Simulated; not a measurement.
# Computing U for Fe in NaFeO2 in the alpha-NaFeO2 structure

Wanted: U for Fe in NaFeO2 in the alpha-NaFeO2 structure without fitting to experiment.

Method: functionals named at each step; plane waves, U on orthogonalised atomic orbitals unless named otherwise, collinear spin, no spin–orbit coupling.

## (1) The structure

The structure is trigonal, space group R-3m (No. 166). The conventional cell has a = 3.022 Å, b = 3.022 Å, c = 15.923 Å, α = 90.00°, β = 90.00°, γ = 120.00°. Nearest to Na lie 6 O at 2.34 Å. Nearest to Fe lie 6 O at 2.06 Å. Nearest to O lie 3 Fe at 2.06 Å and 3 Na at 2.34 Å. alpha-NaFeO2 prototype, lattice guessed from radii. Farther neighbours and most contacts between anions are not listed.

This cell was built for the study (alpha-NaFeO2 prototype, lattice guessed from radii), not taken from an experiment; the compound need not form in this structure.

The cell was relaxed beforehand under PBEsol with U = 5.4 eV on Fe d, ortho-atomic projectors, D3(BJ) dispersion, from parallel moments.

## (2) Choosing the state

The response depends on the magnetic state, so a state is chosen first, with a typed U.

3 starts were run under PBE with U = 4.59 eV on Fe d, ortho-atomic projectors; the lowest per atom is taken, and its run is shown. Energies are taken at zero occupation width.

input.yaml reads:

```yaml
crystal:
  lattice:
    - [1.511003786, 0.872361718, 5.307689151]
    - [-3.022007572, 1.744723436, 10.615378302]
    - [-1.511003786, -0.872411892, 10.615370055]
  atoms:
    - { symbol: Na, position: [0.0, 0.0, 0.0] }
    - { symbol: Na, position: [0.0, 0.5, 0.0] }
    - { symbol: Fe, position: [0.5, 0.0, 0.5], spin: 4.0 }
    - { symbol: Fe, position: [0.5, 0.5, 0.5], spin: -4.0 }
    - { symbol: O, position: [0.235146288, 0.0, 0.235146288] }
    - { symbol: O, position: [0.235146288, 0.5, 0.235146288] }
    - { symbol: O, position: [0.764853712, 0.0, 0.764853712] }
    - { symbol: O, position: [0.764853712, 0.5, 0.764853712] }
magnetization:
  spin_polarized: true
kpoints:
  mp_grid: { grid: [10, 10, 10] }
hamiltonian:
  xc: pbe
  hubbard:
    sites: [{ species: Fe, l: d, u_eff: 4.59 }]
    projectors: ortho-atomic
scf:
  occupations: { method: fermi_dirac, width: 0.05 }
output:
  eigenvalues: true
```

Command:

```
$ dft run input.yaml --threads 4 --pin off --max-ram 8192MiB --backend cpu --events-out ev --progress --plain --runs-dir out
```

Numbers of over 12 decimals in the logs are rounded to 6 here.

What it wrote:

```text
basis.fft_grid_basis auto: the FFT boxes are laid along the combinations [[1, 0, 0], [0, 1, -1], [-2, 0, 1]] of the cell's own vectors, 5.587, 3.022 and 5.234 Å long. The dense box has 40×24×36 points. Along the cell's own vectors, as sized, it would have 40×75×72, 6.25 times as many. basis.fft_grid_basis: typed keeps the cell's own vectors: state it where this run's energies or levels are differenced outside the engine with another run's, or held beside a run that keeps those vectors.
Engine: dft, aarch64-unknown-linux-gnu
Pseudopotentials: kind: paw
Pseudopotential: Na, paw, valence charge 9, recommended cutoff 420 eV (normal), Na.paw
Pseudopotential: Fe, paw, valence charge 16, recommended cutoff 420 eV (normal), Fe.paw
Pseudopotential: O, paw, valence charge 6, recommended cutoff 420 eV (normal), O.paw
Functional definition: PBE
  parameter kappa = 0.804
  parameter beta = 0.066725
  exchange = pbe_x(kappa = kappa, mu = beta*pi^2/3)
  correlation = pbe_c(beta = beta)
Crystal: 8 atoms, lattice volume = 83.957 Å³
Basis set: ecut = 420 eV, 1643 PW (Γ), FFT grids on a1, a2−a3, −2a1+a3
Bands: 50, of which v1, the nominal top of the filled ones, is band 37 counted from 1 (36 counted from 0)
Symmetry: 4 space group operations
Space group: P2/m (ITA 10), of the structure as read, at distance tolerance 4.4e-5 Å
Magnetic group: BNS 10.49 (UNI 56), of the structure as read, at distance tolerance 4.4e-5 Å
k-points: 312 of 1000
Non-local potential: Na, projectors of the file, l = 0: 3, l = 1: 2, l = 2: 1
Non-local potential: Fe, projectors of the file, l = 0: 3, l = 1: 2, l = 2: 3, l = 3: 1
[...]
Magnetization: 0.0000 μB (37.0000 up, 37.0000 down)
Absolute magnetization: 9.0897 μB (∫|ρ↑−ρ↓|, with the PAW one-centre terms)
Spin contamination: 4.9198 ħ² per cell (⟨S²⟩ above its minimum at these occupations)
Per-site moments (μB) at R_I (Å): [(0.00801842, 0.966388), (-0.00801842, 0.966388), (3.938164, 0.848704), (-3.938164, 0.848704), (-0.102692, 0.848704), (0.102692, 0.848704), (-0.102692, 0.848704), (0.102692, 0.848704)]
Free energy (F): -14201.016668 eV
Harris-Foulkes:  -14201.016668 eV  (|F-HF|=1.31e-8)
Internal energy: -14201.016668 eV  (E = F + TS)
E sigma→0 (E₀):  -14201.016668 eV
Fermi energy:    9.955430 eV
--- Per-component energies (eV) ---
  E_band       = -1069.258282
  E_kinetic    = 1614.825866
  E_local      = -8937.097619  (includes V_loc(G=0)·N_el)
  E_nonlocal   = 873.968477
  E_hartree    = 3494.730026
  E_xc         = -605.459681
  E_vxc        = -775.746844  (∫ρ·V_xc dr)
  E_hubbard    = 3.185285  (on-site DFT+U / exact-exchange correction)
  E_vhub       = -20.719050  (the Hubbard potential's part of the band-sum identity)
  E_paw        = -3890.331204  (= ΣΔE_a)
  E_vpaw       = -813.970080  (= ΣTr[D̂ρ^β])
  E_aug_tail   = 0.010979  (compensation charges beyond the density's cutoff)
  E_ewald      = -6754.848797
  E_smearing   = -0.000000  (= −TS)
  E_closure    = 0.000000  (closes the sum)
  Σ components = -14201.016668   (vs F -14201.016668, Δ=0.00e0)
--- Band table (eV; the first three rows and the last of 624) ---
  k-point 0 ↑: bands = [... 33 lower, 8.0050, 8.0176, 8.8107, 8.9144, 10.9187, 11.4947, 11.5175, 12.1225, ... 9 higher]
  k-point 1 ↑: bands = [... 33 lower, 7.8851, 7.9229, 8.6134, 8.8938, 11.0794, 11.4787, 11.5088, 11.9585, ... 9 higher]
  k-point 2 ↑: bands = [... 33 lower, 7.6549, 7.8872, 8.1319, 8.8712, 11.3748, 11.4171, 11.4883, 11.6955, ... 9 higher]
  k-point 311 ↓: bands = [... 33 lower, 7.6408, 7.6894, 7.8151, 9.0265, 10.8797, 11.4619, 11.4835, 11.6540, ... 9 higher]
Occupation matrices written to <dir>
[key lines of the parts left out:]
SCF converged after 19 iterations
```

It took 49 s on 4 threads of Arm Neoverse V2, shared host; peak memory 2 GiB.

```tsv
start	atoms	final state	energy (meV an atom)
parallel +	4	ferromagnetic	2.7
compensated q=(1/2,1/2,1/2) +−	8	antiferromagnetic	2.1
compensated q=(0,1/2,1/2) +−	8	antiferromagnetic	0.0
```

Spin moment in the sphere by atom:

```tsv
atom	spin moment in the sphere (μB)
Na1	0.01
Na2	-0.01
Fe3	3.94
Fe4	-3.94
O5	-0.10
O6	0.10
O7	-0.10
O8	0.10
```

Spin density of the compensated q=(1/2,1/2,1/2) +− start:

Spin density in the ac plane at fractional y = 0.000, with atoms of Na within 0.2 Å of it.

Ten even steps from '0' (-0.077 e/Å³) to '9' (0.078 e/Å³), each cell a mean:
```
5444444444444444455555555555555
5544444444444444445555555555555
5554444444444444444455555555555
5555444443344444444445556655555
5555544444323444444444555676555
5555555444421344444444455567765
5555555544442014444444444556896
7555555555444200344444444455689
9855555555544430034444444445557
7986555555555443102444443444555
5688655556655544421244443334445
5567765555666554443224444323444
4555666555577655444333444432234
4445556555557875554443344443113
3444555555555798655444444444300
0244455555555579865544444444441
2023444555555556996555444444444
4312344455555555588655544444444
4432234444555555556765554444444
4444333444455555555566555444444
4444443444445555555556655544444
4444444444444555555555555555444
4444444444444455555555555555544
4444444444444445555555555555555
```
Columns run along a (11.2 Å), rows up along c (10.8 Å). Atoms in or near the plane, at fractional coordinates: Na at (0.00, 0.00), Na at (0.50, 0.00).

## (3) PBE

A run without U, to see what the plain functional makes of this start.

input.yaml, as its differences from that of step 2:

```diff
@@ -8,4 +8,4 @@
     - { symbol: Na, position: [0.0, 0.5, 0.0] }
-    - { symbol: Fe, position: [0.5, 0.0, 0.5], spin: 4.0 }
-    - { symbol: Fe, position: [0.5, 0.5, 0.5], spin: -4.0 }
+    - { symbol: Fe, position: [0.5, 0.0, 0.5], spin: 4.3 }
+    - { symbol: Fe, position: [0.5, 0.5, 0.5], spin: -4.3 }
     - { symbol: O, position: [0.235146288, 0.0, 0.235146288] }
@@ -17,8 +17,5 @@
 kpoints:
-  mp_grid: { grid: [10, 10, 10] }
+  mp_grid: { grid: [11, 11, 11] }
 hamiltonian:
   xc: pbe
-  hubbard:
-    sites: [{ species: Fe, l: d, u_eff: 4.59 }]
-    projectors: ortho-atomic
 scf:
```

What it wrote:

```text
Warning: where an SCF of this run starts from atoms to list the orders of its open shells, Fe (site 2, from 0) starts with 4.00 μB on its 3d shell, in the place of the 4.30 μB that the deck gives it: its open shells can hold no more by Hund's first rule. To start from spheres of the given moment, type scf.initial_density.shell_occupations: []
[...]
Crystal: 8 atoms, lattice volume = 83.957 Å³
Basis set: ecut = 420 eV, 1643 PW (Γ), FFT grids on a1, a2−a3, −2a1+a3
Bands: 50, of which v1, the nominal top of the filled ones, is band 37 counted from 1 (36 counted from 0)
Symmetry: 4 space group operations
[...]
k-points: 366 of 1331
[...]
Starting moments: Σ|m| = 8.6 μB on 2 of 8 sites
[...]
SCF iter   1: F=—  HF=-14205.855587 eV  |F-HF|=—  |Δ(HF+E_count)|=         —  Δρ=5.28e-2 (↑5.28e-2 ↓5.28e-2)  dr2=5.76e0  dr2_m=3.34e-1  M=0.000 μB ∫|m|=7.719 μB  β_m=0.30  ethr=3.10e-3  ⟨swp⟩=5.6  Hψ=61737  notcnv=0  defer=110
[...]
spin=Collinear: Kerker preconditioning applied to the charge; magnetization (m = ρ↑ − ρ↓) channel mixes plain (no charge-response kernel on spin).
SCF iter   2: F=—  HF=-14205.260902 eV  |F-HF|=—  |Δ(HF+E_count)|=   5.95e-1  Δρ=3.68e-2 (↑3.68e-2 ↓3.68e-2)  dr2=2.19e0  dr2_m=5.82e-1  M=0.000 μB ∫|m|=8.332 μB  β_m=0.45  ethr=3.10e-3  ⟨swp⟩=3.0  Hψ=36916  notcnv=0  defer=1604
[...]
SCF iter  14: F=-14204.634827 eV  HF=-14204.634827 eV  |F-HF|=9.87e-9  |Δ(HF+E_count)|=   6.53e-9  Δρ=2.34e-6 (↑2.34e-6 ↓2.34e-6)  dr2=1.21e-8  dr2_m=1.79e-9  M=0.000 μB ∫|m|=8.407 μB  ethr=1.17e-11  ⟨swp⟩=7.6  Hψ=68888  notcnv=0
SCF 1 converged in 14 iterations: F = -14204.634827 eV  dr2 = 1.21e-8
[...]
SCF converged after 14 iterations
Magnetization: 0.0000 μB (37.0000 up, 37.0000 down)
Absolute magnetization: 8.4095 μB (∫|ρ↑−ρ↓|, with the PAW one-centre terms)
[...]
Per-site moments (μB) at R_I (Å): [(0.00723957, 0.966388), (-0.00723957, 0.966388), (3.652508, 0.848704), (-3.652508, 0.848704), (-0.105876, 0.848704), (0.105876, 0.848704), (-0.105876, 0.848704), (0.105876, 0.848704)]
Free energy (F): -14204.634827 eV
[...]
Internal energy: -14204.628414 eV  (E = F + TS)
E sigma→0 (E₀):  -14204.631620 eV
Entropy (-TS):   -0.006414 eV (-0.802 meV/atom)
Fermi energy:    9.699156 eV
[...]
--- Band table (eV; the first three rows and the last of 732) ---
  k-point 0 ↑: bands = [... 33 lower, 7.8000, 7.8010, 9.1684, 9.4905, 9.8004, 10.4415, 10.5574, 12.0673, ... 9 higher]
  k-point 1 ↑: bands = [... 33 lower, 7.6747, 7.7547, 9.1081, 9.4725, 9.9493, 10.4179, 10.4956, 11.9325, ... 9 higher]
  k-point 2 ↑: bands = [... 33 lower, 7.6835, 7.7044, 8.8429, 9.4854, 10.2212, 10.3466, 10.3962, 11.6806, ... 9 higher]
  k-point 365 ↓: bands = [... 33 lower, 7.7300, 7.7309, 9.1781, 9.4032, 9.8792, 10.4411, 10.5692, 12.0823, ... 9 higher]
```

Run time: 46 s. Hardware: 4 threads; peak memory 1.8 GiB.

Numbers from this step:

```
magnetization  : 0 μB
final state    : antiferromagnetic
largest moment : 3.653 μB
```

## (4) PBE, one cell

The cheapest recipe shifts the site in the one cell.

input.yaml, as its differences from that of step 3:

```diff
@@ -17,5 +17,8 @@
 kpoints:
-  mp_grid: { grid: [11, 11, 11] }
+  mp_grid: { grid: [7, 7, 7] }
 hamiltonian:
   xc: pbe
+  hubbard:
+    sites: [{ species: Fe, l: d, u_eff: linear-response }]
+    projectors: ortho-atomic
 scf:
```

What it wrote:

```text
[...]
davidson cushion auto → off  (block headroom 13 ≥ Hubbard manifold empty extent 4; pin scf.eigensolver.cushion to override)
LR-U cycle 1: input U_eff = [0.000, 0.000] eV
Crystal: 8 atoms, lattice volume = 83.957 Å³
Basis set: ecut = 420 eV, 1643 PW (Γ), FFT grids on a1, a2−a3, −2a1+a3
Bands: 50, of which v1, the nominal top of the filled ones, is band 37 counted from 1 (36 counted from 0)
Symmetry: 4 space group operations
[...]
k-points: 100 of 343
[...]
Starting moments: Σ|m| = 8.6 μB on 2 of 8 sites
[...]
iter 1 solved again at ethr=3.09e-2 eV; its pass at ethr=1.00e-1 eV (dr2=2.29e1 eV) is discarded
[...]
SCF iter   7: F=—  HF=-14204.582782 eV  |F-HF|=—  |Δ(HF+E_count)|=   5.36e-2  Δρ=3.00e-3 (↑3.00e-3 ↓3.00e-3)  dr2=1.19e-2  dr2_m=4.05e-3  M=0.000 μB ∫|m|=8.266 μB  β_m=0.30  ethr=1.05e-5  ⟨swp⟩=4.0  Hψ=12493  notcnv=0  defer=18
[...]
spin-set hold released at iteration 7 (site moments contracting): the magnetisation degrees of freedom join the quasi-Newton model from the next iteration; the mixer history was flushed
SCF iter   8: F=—  HF=-14204.607498 eV  |F-HF|=—  |Δ(HF+E_count)|=   2.47e-2  Δρ=1.39e-3 (↑1.39e-3 ↓1.39e-3)  dr2=2.86e-3  dr2_m=6.67e-4  M=0.000 μB ∫|m|=8.343 μB  β_m=0.50  ethr=1.05e-5  ⟨swp⟩=3.0  Hψ=10167  notcnv=0  defer=3
[...]
SCF iter  18: F=-14204.634892 eV  HF=-14204.634892 eV  |F-HF|=1.82e-12  |Δ(HF+E_count)|=  1.27e-11  Δρ=3.58e-8 (↑3.58e-8 ↓3.58e-8)  dr2=1.48e-12  dr2_m=2.11e-13  M=0.000 μB ∫|m|=8.397 μB  ethr=1.60e-12 (applied; sched 1.00e-12)  ⟨swp⟩=2.0  Hψ=8756  notcnv=0
SCF 1 converged in 18 iterations: F = -14204.634892 eV  dr2 = 1.48e-12
[...]
Starting moments: Σ|m| = 8.6 μB on 2 of 8 sites; this step starts from the density that it was given
[...]
the translation (0, 0.5, 0) carries every atom to within crystal.symmetry.tolerance of an atom of its element with the starting moment reversed, but both spin channels are solved: the Hamiltonian holds a term that the translation does not carry onto itself
[...]
SCF 2 converged in 11 iterations: F = -14204.558527 eV  dr2 = 4.77e-12
[...]
SCF 3 converged in 12 iterations: F = -14204.711283 eV  dr2 = 5.43e-12
[...]
LR-U cycle 1: largest |computed − input| of the U and V asked for = 4.6779 eV
LR-U result after 1 cycle(s), on one cell, whose images are shifted too, at d_alpha = 0.0125 eV:
  orbit [2]: n₀ = 6.1102, χ₀ = -0.6263 eV⁻¹, χ = -0.1582 eV⁻¹, U = 4.678 eV, projected Ū = 4.678 eV over the magnetic orbit of site 2 (written back: yes)
[...]
Signs of the perturbation — the screened responses to the two lie 0.14 % off their mean on orbit [2]
[...]
SCF 4 converged in 14 iterations: F = -14200.955719 eV  dr2 = 4.09e-9
[...]
SCF converged after 14 iterations
Magnetization: 0.0000 μB (37.0000 up, 37.0000 down)
Absolute magnetization: 9.0960 μB (∫|ρ↑−ρ↓|, with the PAW one-centre terms)
[...]
Per-site moments (μB) at R_I (Å): [(0.00801844, 0.966388), (-0.00801844, 0.966388), (3.940880, 0.848704), (-3.940880, 0.848704), (-0.102405, 0.848704), (0.102405, 0.848704), (-0.102405, 0.848704), (0.102405, 0.848704)]
Free energy (F): -14200.955719 eV
[...]
Internal energy: -14200.955719 eV  (E = F + TS)
E sigma→0 (E₀):  -14200.955719 eV
Fermi energy:    9.963303 eV
[...]
--- Band table (eV; the first three rows and the last of 200) ---
  k-point 0 ↑: bands = [... 33 lower, 8.0079, 8.0206, 8.8075, 8.9087, 10.9444, 11.5211, 11.5441, 12.1237, ... 9 higher]
  k-point 1 ↑: bands = [... 33 lower, 7.7989, 7.9464, 8.3982, 8.8803, 11.2325, 11.4818, 11.5287, 11.8345, ... 9 higher]
  k-point 2 ↑: bands = [... 33 lower, 7.3950, 7.4632, 8.0920, 8.8288, 11.3876, 11.4453, 11.6145, 11.6404, ... 9 higher]
  k-point 99 ↓: bands = [... 33 lower, 7.9389, 7.9537, 8.7853, 8.8273, 10.9906, 11.5166, 11.5471, 12.1407, ... 9 higher]
Occupation matrices written to <dir>
```

Elapsed: 53 s, on 4 threads; peak memory 1.1 GiB.

Site by site:

```tsv
site	electrons	χ₀ (1/eV)	χ (1/eV)	U (eV)
Fe3	6.110	-0.6263	-0.1582	4.68
Fe4	6.110	-0.6263	-0.1582	4.68
```

For Fe3 the on-site elements alone give 1/χ₀ − 1/χ = 4.72 eV, the inverses of the full matrices 4.53 eV, and the program reports 4.68 eV, after an interpolation towards a dense mesh that it makes on unshifted meshes and on single cells of several shells. The state, moments and gap printed next belong to the closing SCF at this U.

This step gave:

```
magnetization  : 0 μB
final state    : antiferromagnetic
largest moment : 3.941 μB
```

U on Fe is 4.68 eV. All images of the site are shifted together here, so the value is not converged.

## (5) PBE, q-mesh 2×2×2

A mesh of wavevectors stands for a supercell in which the shifted site is farther from its images.

input.yaml, as its differences from that of step 4:

```diff
@@ -17,3 +17,3 @@
 kpoints:
-  mp_grid: { grid: [7, 7, 7] }
+  mp_grid: { grid: [8, 8, 8] }
 hamiltonian:
@@ -23,2 +23,3 @@
     projectors: ortho-atomic
+    lr: { qmesh: [2, 2, 2] }
 scf:
```

What it wrote:

```text
basis.fft_grid_basis auto: the FFT boxes are laid along the combinations [[1, 0, 0], [0, 1, -1], [-2, 0, 1]] of the cell's own vectors, 5.587, 3.022 and 5.234 Å long. The dense box has 40×24×36 points. Along the cell's own vectors, as sized, it would have 40×75×72, 6.25 times as many. basis.fft_grid_basis: typed keeps the cell's own vectors: state it where this run's energies or levels are differenced outside the engine with another run's, or held beside a run that keeps those vectors.
Engine: dft, aarch64-unknown-linux-gnu
Pseudopotentials: kind: paw
Pseudopotential: Na, paw, valence charge 9, recommended cutoff 420 eV (normal), Na.paw
Pseudopotential: Fe, paw, valence charge 16, recommended cutoff 420 eV (normal), Fe.paw
Pseudopotential: O, paw, valence charge 6, recommended cutoff 420 eV (normal), O.paw
Functional definition: PBE
  parameter kappa = 0.804
  parameter beta = 0.066725
  exchange = pbe_x(kappa = kappa, mu = beta*pi^2/3)
  correlation = pbe_c(beta = beta)
davidson cushion auto → off  (block headroom 13 ≥ Hubbard manifold empty extent 4; pin scf.eigensolver.cushion to override)
LR-U cycle 1: input U_eff = [0.000, 0.000] eV
Crystal: 8 atoms, lattice volume = 83.957 Å³
Basis set: ecut = 420 eV, 1643 PW (Γ), FFT grids on a1, a2−a3, −2a1+a3
Bands: 50, of which v1, the nominal top of the filled ones, is band 37 counted from 1 (36 counted from 0)
Symmetry: 4 space group operations
Space group: P2/m (ITA 10), of the structure as read, at distance tolerance 4.4e-5 Å
Magnetic group: BNS 10.49 (UNI 56), of the structure as read, at distance tolerance 4.4e-5 Å
k-points: 170 of 512
[...]
DFPT response loops at q = (0, -0.5, -0.5) (fractional): mixed as the last ones told, above
NSCF: frozen V_eff on 340 k-points
DFPT response loops at q = (-0.5, 0, 0) (fractional): mixed as the last ones told, above
NSCF: frozen V_eff on 340 k-points
DFPT response loops at q = (-0.5, 0, -0.5) (fractional): mixed as the last ones told, above
NSCF: frozen V_eff on 340 k-points
DFPT response loops at q = (-0.5, -0.5, 0) (fractional): mixed as the last ones told, above
Step cancelled. What follows is not a result of the run: it is the report of the last solve that finished, which converged after 18 SCF iterations.
Magnetization: 0.0000 μB (37.0000 up, 37.0000 down)
Absolute magnetization: 8.4034 μB (∫|ρ↑−ρ↓|, with the PAW one-centre terms)
Spin contamination: 4.5359 ħ² per cell (⟨S²⟩ above its minimum at these occupations)
Per-site moments (μB) at R_I (Å): [(0.00723529, 0.966388), (-0.00723529, 0.966388), (3.650879, 0.848704), (-3.650879, 0.848704), (-0.105239, 0.848704), (0.105239, 0.848704), (-0.105239, 0.848704), (0.105239, 0.848704)]
Free energy (F): -14204.634888 eV
Harris-Foulkes:  -14204.634888 eV  (|F-HF|=7.28e-12)
Internal energy: -14204.627571 eV  (E = F + TS)
E sigma→0 (E₀):  -14204.631230 eV
Entropy (-TS):   -0.007318 eV (-0.915 meV/atom)
Fermi energy:    9.696415 eV
--- Per-component energies (eV) ---
  E_band       = -1030.506932
  E_kinetic    = 1617.869199
  E_local      = -8961.420399  (includes V_loc(G=0)·N_el)
  E_nonlocal   = 875.667471
  E_hartree    = 3514.982727
  E_xc         = -604.902179
  E_vxc        = -775.033379  (∫ρ·V_xc dr)
  E_paw        = -3891.986556  (= ΣΔE_a)
  E_vpaw       = -817.566280  (= ΣTr[D̂ρ^β])
  E_aug_tail   = 0.010964  (compensation charges beyond the density's cutoff)
  E_ewald      = -6754.848797
  E_smearing   = -0.007318  (= −TS)
  E_closure    = 0.000000  (closes the sum)
  Σ components = -14204.634888   (vs F -14204.634888, Δ=0.00e0)
End of that report.
Error: SIGTERM received: cancelled by the caller after 7 completed linear-response U shifts
```

Run time: 13 min. Hardware: 4 threads; peak memory 2.7 GiB.

The run was stopped unfinished when the time set aside for it ran out, so what it printed is not taken as a result.

[end of part 1 of 2]

[Logs and program files are shortened in this print: banners, set-up blocks, solver, clock and traceback lines can be left out without a mark of their own.]

[Logs are printed without paths, hosts, clocks, repeated set-up lines and the standing remarks that a program may print on its own settings, such as how far it seeks lower states.]

[Hosts, paths, dates, database ids (printed as entryN), source tags and the programs' standing remarks are cut or masked in the printed files.]

[Where a cell is said to come from a database of computed structures, the database is the Materials Project.]
